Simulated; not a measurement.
Records of electronic-structure calculations.

## WGe2P4 monolayer in a perpendicular field

The cell holds 7 atoms: 4 P, 2 Ge and 1 W. Cell: a = 3.496 Å, b = 3.496 Å, c = 27.652 Å, α = 90.0°, β = 90.0°, γ = 120.0°. Vacuum lies along c.

```xyz
7
Lattice="3.4960 0.0000 0.0000 -1.7480 3.0276 0.0000 0.0000 0.0000 27.6516" Properties=species:S:1:pos:R:3
P     0.0000    0.0000    9.0000
Ge    0.0000    2.0184   10.1097
P     0.0000    2.0184   12.4297
W     0.0000    0.0000   13.8258
P     0.0000    2.0184   15.2219
Ge    0.0000    2.0184   17.5419
P     0.0000    0.0000   18.6516
```

```yaml
method: plane-wave DFT, PBE-D3(BJ), built-in PAW (and 1 further level or step)
program: unnamed code
settings_of_one_run: cutoff 420 eV, 18×18×1 k-mesh, smearing width 0.02585 eV, 1 layers, stack WGe2P4 monolayer
cost: 4 runs, 3.1 min in all on 2 threads of Intel Xeon Platinum 8488C (Sapphire Rapids), shared host (the runs of this entry)
notes: The program’s warnings: xc potential rough in thin density. Semilocal functionals give gaps that are too small, and excitons are not included. Spin-orbit coupling is left out, which matters for the bands of elements this heavy. The outer anions sit over the metal atoms, one of several polytypes of such layers and not the lowest for every compound.
gap_without_field: 0.699 eV
ionisation_energy_upper_face: 5.37 eV
electron_affinity_upper_face: 4.67 eV
equivalent_conductor_thickness_atoms_held: 11.5 Å
```

The induced dipole equals that of a perfect conductor 11.53 Å thick, while the outer atoms lie 9.65 Å apart; an out-of-plane ε follows only once a thickness t is chosen, by 1 − 1/ε = 11.53 Å / t. The gap stays within 0.01 eV of 0.70 eV over the fields run, up to 0.1 V/Å in size.

[Logs are printed without paths, hosts, clocks, repeated set-up lines and the standing remarks that a program may print on its own settings, such as how far it seeks lower states.]

[Hosts, paths, dates, database ids (printed as entryN), source tags and the programs' standing remarks are cut or masked in the printed files.]

[Maps of the electrostatic potential energy from the program leave out the sawtooth potential of an applied field or a dipole correction, so their vacuum need not be flat; planar profiles and work functions include it.]
